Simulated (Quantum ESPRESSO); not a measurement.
# The valence band of MoS2 as photoemission sees it

What would valence photoemission of MoS2 look like, and what sets its shape?

Program: Quantum ESPRESSO 7.5. Level of theory: DFT, LDA, plane waves, ultrasoft GBRV pseudopotentials, scalar-relativistic, in the first sound run; inputs show where later runs differ. Results are calculated unless marked as measured.

### 1. The starting structure

Symmetry: R3m, No. 160, trigonal system. Conventional cell: a = 3.160 Å, b = 3.160 Å, c = 18.450 Å, α = 90.00°, β = 90.00°, γ = 120.00°. Mo has 6 S at 2.39 Å nearest. S has 3 Mo at 2.39 Å nearest. Nearest to S lie 3 Mo at 2.39 Å. Farther neighbours and most contacts between anions are not listed.

### 2. The base run: self-consistent run

First the self-consistent run; potential, DOS and bands follow from it in later steps.

scf.in reads:

```
&control
  calculation = 'scf'
  prefix = 'pes'
  outdir = './tmp'
  pseudo_dir = './pp'
  tprnfor = .true.
  tstress = .true.
/
&system
  ibrav = 0
  nat = 3
  ntyp = 2
  ecutwfc = 40.0
  ecutrho = 200.0
  occupations = 'smearing'
  nbnd = 23
  smearing = 'fd'
  degauss = 0.00147
/
&electrons
  conv_thr = 1.8e-08
  mixing_beta = 0.5
  electron_maxstep = 120
/
ATOMIC_SPECIES
Mo 95.9500 mo_lda_v1.uspp.F.UPF
S 32.0600 s_lda_v1.4.uspp.F.UPF
CELL_PARAMETERS angstrom
 1.580000000 0.912213425 6.150000000
 -1.580000000 0.912213425 6.150000000
 0.000000000 -1.824426851 6.150000000
ATOMIC_POSITIONS crystal
Mo 0.000000000 0.000000000 0.000000000
S 0.417000000 0.417000000 0.417000000
S 0.250000000 0.250000000 0.250000000
K_POINTS automatic
10 10 10 0 0 0
```

On the command line:

```
> OMP_NUM_THREADS=1 mpirun -n 4 pw.x -nk 4 -in scf.in > scf.out
```

Log:

```text
Program PWSCF v.7.5 starts

     This program is part of the open-source Quantum ESPRESSO suite
     for quantum simulation of materials; please cite
         "P. Giannozzi et al., J. Phys.:Condens. Matter 21 395502 (2009);
         "P. Giannozzi et al., J. Phys.:Condens. Matter 29 465901 (2017);
         "P. Giannozzi et al., J. Chem. Phys. 152 154105 (2020);
          URL
     in publications or presentations arising from this work. More details at

     Parallel version (MPI & OpenMP), running on       4 processor cores
     Number of MPI processes:                 4
     Threads/MPI process:                     1

     MPI processes distributed on     1 nodes
     19556 MiB available memory on the printing compute node when the environment starts

     Current dimensions of program PWSCF are:
     Max number of different atomic species (ntypx) = 10
     Max number of k-points (npk) =  40000
     Max angular momentum in pseudopotentials (lmaxx) =  4
     Message from routine setup:
     using ibrav=0 with symmetry is DISCOURAGED, use correct ibrav instead

     K-points division:     npool     =       4
     Subspace diagonalization in iterative solution of the eigenvalue problem:
     a serial algorithm will be used

     G-vector sticks info
     --------------------
     sticks:   dense  smooth     PW     G-vecs:    dense   smooth      PW
     Sum        1125     899    309                17207    12227    2469

     Using Slab Decomposition

     bravais-lattice index     =            0
     lattice parameter (alat)  =      12.1224  a.u.
     unit-cell volume          =     358.9025 (a.u.)^3
     number of atoms/cell      =            3
     number of atomic types    =            2
     number of electrons       =        26.00
     number of Kohn-Sham states=           23
     kinetic-energy cutoff     =      40.0000  Ry
     charge density cutoff     =     200.0000  Ry
     scf convergence threshold =      1.8E-08
     mixing beta               =       0.5000
     number of iterations used =            8  plain     mixing
     Exchange-correlation=  SLA  PZ   NOGX NOGC
                           (   1   1   0   0   0   0   0)

     celldm(1)=  12.122418  celldm(2)=   0.000000  celldm(3)=   0.000000
     celldm(4)=   0.000000  celldm(5)=   0.000000  celldm(6)=   0.000000

     crystal axes: (cart. coord. in units of alat)
               a(1) = (   0.246301   0.142202   0.958704 )
               a(2) = (  -0.246301   0.142202   0.958704 )
               a(3) = (   0.000000  -0.284404   0.958704 )

     reciprocal axes: (cart. coord. in units 2 pi/alat)
               b(1) = (  2.030034  1.172041  0.347691 )
               b(2) = ( -2.030034  1.172041  0.347691 )
               b(3) = (  0.000000 -2.344081  0.347691 )

     PseudoPot. # 1 for Mo read from file:
     ./pp/mo_lda_v1.uspp.F.UPF
     Pseudo is Ultrasoft + core correction, Zval = 14.0
     Generated by new atomic code, or converted to UPF format
     Using radial grid of  889 points,  6 beta functions with:
                l(1) =   0
                l(2) =   0
                l(3) =   1
                l(4) =   1
                l(5) =   2
                l(6) =   2
     Q(r) pseudized with  6 coefficients,  rinner =    1.000   1.000   1.000
                                                       1.000   1.000

     PseudoPot. # 2 for S  read from file:
     ./pp/s_lda_v1.4.uspp.F.UPF
     Pseudo is Ultrasoft + core correction, Zval =  6.0
     Generated by new atomic code, or converted to UPF format
     Using radial grid of  907 points,  6 beta functions with:
                l(1) =   0
                l(2) =   0
                l(3) =   1
                l(4) =   1
                l(5) =   2
                l(6) =   2
     Q(r) pseudized with  8 coefficients,  rinner =    1.300   1.300   1.300
                                                       1.300   1.300

     atomic species   valence    mass     pseudopotential
     Mo               14.00    95.95000     Mo( 1.00)
     S                 6.00    32.06000     S ( 1.00)

      6 Sym. Ops. (no inversion) found

   Cartesian axes

     site n.     atom                  positions (alat units)
         1        Mo     tau(   1) = (   0.0000000   0.0000000   0.0000000  )
         2        S      tau(   2) = (  -0.0000000  -0.0000000   1.1993393  )
         3        S      tau(   3) = (   0.0000000  -0.0000000   0.7190283  )

     number of k points=   116  Fermi-Dirac smearing, width (Ry)=  0.0015

     Number of k-points >= 100: set verbosity='high' to print them.

     Dense  grid:    17207 G-vectors     FFT dimensions: (  60,  60,  60)

     Smooth grid:    12227 G-vectors     FFT dimensions: (  50,  50,  50)

     Estimated max dynamical RAM per process >      55.44 MB

     Estimated total dynamical RAM >     209.15 MB

     Initial potential from superposition of free atoms

     starting charge      25.9991, renormalised to      26.0000

     negative rho (up, down):  3.382E-05 0.000E+00
     Starting wfcs are   21 randomized atomic wfcs +    2 random wfcs

     total cpu time spent up to now is        1.8 secs

     per-process dynamical memory:    47.1 Mb

     Self-consistent Calculation

     iteration #  1     ecut=    40.00 Ry     beta= 0.50
     Davidson diagonalization with overlap
     ethr =  1.00E-02,  avg # of iterations =  5.8

     Threshold (ethr) on eigenvalues was too large:
     Diagonalizing with lowered threshold

     Davidson diagonalization with overlap
     ethr =  4.10E-04,  avg # of iterations =  3.4

     negative rho (up, down):  3.951E-05 0.000E+00

     total cpu time spent up to now is       11.7 secs

     total energy              =    -187.86370615 Ry
     estimated scf accuracy    <       0.11550559 Ry

     iteration #  2     ecut=    40.00 Ry     beta= 0.50
     Davidson diagonalization with overlap
     ethr =  4.44E-04,  avg # of iterations =  3.0

     negative rho (up, down):  8.095E-05 0.000E+00

     total cpu time spent up to now is       16.2 secs

     total energy              =    -187.86558012 Ry
     estimated scf accuracy    <       0.12895193 Ry

     iteration #  3     ecut=    40.00 Ry     beta= 0.50
     Davidson diagonalization with overlap
     ethr =  4.44E-04,  avg # of iterations =  1.3

     negative rho (up, down):  6.021E-05 0.000E+00

     total cpu time spent up to now is       19.8 secs

     total energy              =    -187.89094674 Ry
     estimated scf accuracy    <       0.03832154 Ry

     iteration #  4     ecut=    40.00 Ry     beta= 0.50
     Davidson diagonalization with overlap
     ethr =  1.47E-04,  avg # of iterations =  1.1

     negative rho (up, down):  7.405E-05 0.000E+00

     total cpu time spent up to now is       23.3 secs

     total energy              =    -187.89581867 Ry
     estimated scf accuracy    <       0.00071553 Ry

     iteration #  5     ecut=    40.00 Ry     beta= 0.50
     Davidson diagonalization with overlap
     c_bands:  1 eigenvalues not converged
     ethr =  2.75E-06,  avg # of iterations =  9.2

     negative rho (up, down):  7.467E-05 0.000E+00

     total cpu time spent up to now is       29.6 secs

     total energy              =    -187.89591706 Ry
     estimated scf accuracy    <       0.00001802 Ry

     iteration #  6     ecut=    40.00 Ry     beta= 0.50
     Davidson diagonalization with overlap
     ethr =  6.93E-08,  avg # of iterations =  4.1

     negative rho (up, down):  7.449E-05 0.000E+00

     total cpu time spent up to now is       34.5 secs

     total energy              =    -187.89592611 Ry
     estimated scf accuracy    <       0.00000719 Ry

     iteration #  7     ecut=    40.00 Ry     beta= 0.50
     Davidson diagonalization with overlap
     ethr =  2.76E-08,  avg # of iterations =  2.0

     negative rho (up, down):  7.404E-05 0.000E+00

     total cpu time spent up to now is       38.2 secs

     total energy              =    -187.89592770 Ry
     estimated scf accuracy    <       0.00000168 Ry

     iteration #  8     ecut=    40.00 Ry     beta= 0.50
     Davidson diagonalization with overlap
     ethr =  6.47E-09,  avg # of iterations =  1.5

     negative rho (up, down):  7.363E-05 0.000E+00

     total cpu time spent up to now is       41.9 secs

     End of self-consistent calculation

     Number of k-points >= 100: set verbosity='high' to print the bands.

     the Fermi energy is    11.3246 ev

!    total energy              =    -187.89592799 Ry
     estimated scf accuracy    <       0.00000002 Ry
     smearing contrib. (-TS)   =      -0.00000000 Ry
     internal energy E=F+TS    =    -187.89592799 Ry

     The total energy is F=E-TS. E is the sum of the following terms:
     one-electron contribution =     -87.76291628 Ry
     hartree contribution      =      54.96705289 Ry
     xc contribution           =     -36.14966760 Ry
     ewald contribution        =    -118.95039701 Ry

     convergence has been achieved in   8 iterations

     negative rho (up, down):  7.363E-05 0.000E+00

     Forces acting on atoms (cartesian axes, Ry/au):

     atom    1 type  1   force =     0.00000000   -0.00000000    0.00326970
     atom    2 type  2   force =     0.00000000   -0.00000000    0.00013638
     atom    3 type  2   force =     0.00000000    0.00000000   -0.00340609

     Total force =     0.004723     Total SCF correction =     0.000217

     Computing stress (Cartesian axis) and pressure

     negative rho (up, down):  7.363E-05 0.000E+00
          total   stress  (Ry/bohr**3)                   (kbar)     P=      -25.08
  -0.00022812  -0.00000000   0.00000000          -33.56       -0.00        0.00
   0.00000000  -0.00022812  -0.00000000            0.00      -33.56       -0.00
  -0.00000000  -0.00000000  -0.00005524           -0.00       -0.00       -8.13

     XML data file, charge density, pseudopotentials, collected wavefunctions

     Called by init_run:

     Called by electrons:

     Called by c_bands:

     Called by *egterg:

     Called by h_psi:
                                        0.00s GPU  (    1232 calls)

     General routines

     Parallel routines

=------------------------------------------------------------------------------=
   JOB DONE.
=------------------------------------------------------------------------------=
```

It took 43 s on 4 MPI ranks of Arm Neoverse V2, shared host.

This step gave:

```yaml
free_energy: -2556.4543 eV
fermi_energy: 11.32 eV
pressure: -2.508 GPa
gap_on_the_k_mesh: 0.8789 eV
```

At this level the gap is 0.88 eV on the k-mesh of the self-consistent run, which can miss the band edges.

(Continued in part 2 of 15.)

[Logs are printed without paths, hosts, clocks, repeated set-up lines and the standing remarks that a program may print on its own settings, such as how far it seeks lower states.]

[Hosts, paths, dates, database ids (printed as entryN), source tags and the programs' standing remarks are cut or masked in the printed files.]

[Maps of the electrostatic potential energy from the unnamed code leave out the sawtooth potential of an applied field or a dipole correction, so their vacuum need not be flat; work functions include it.]

[Peak lists hold at most the 14 tallest peaks of each spectrum; further lines can be left out.]
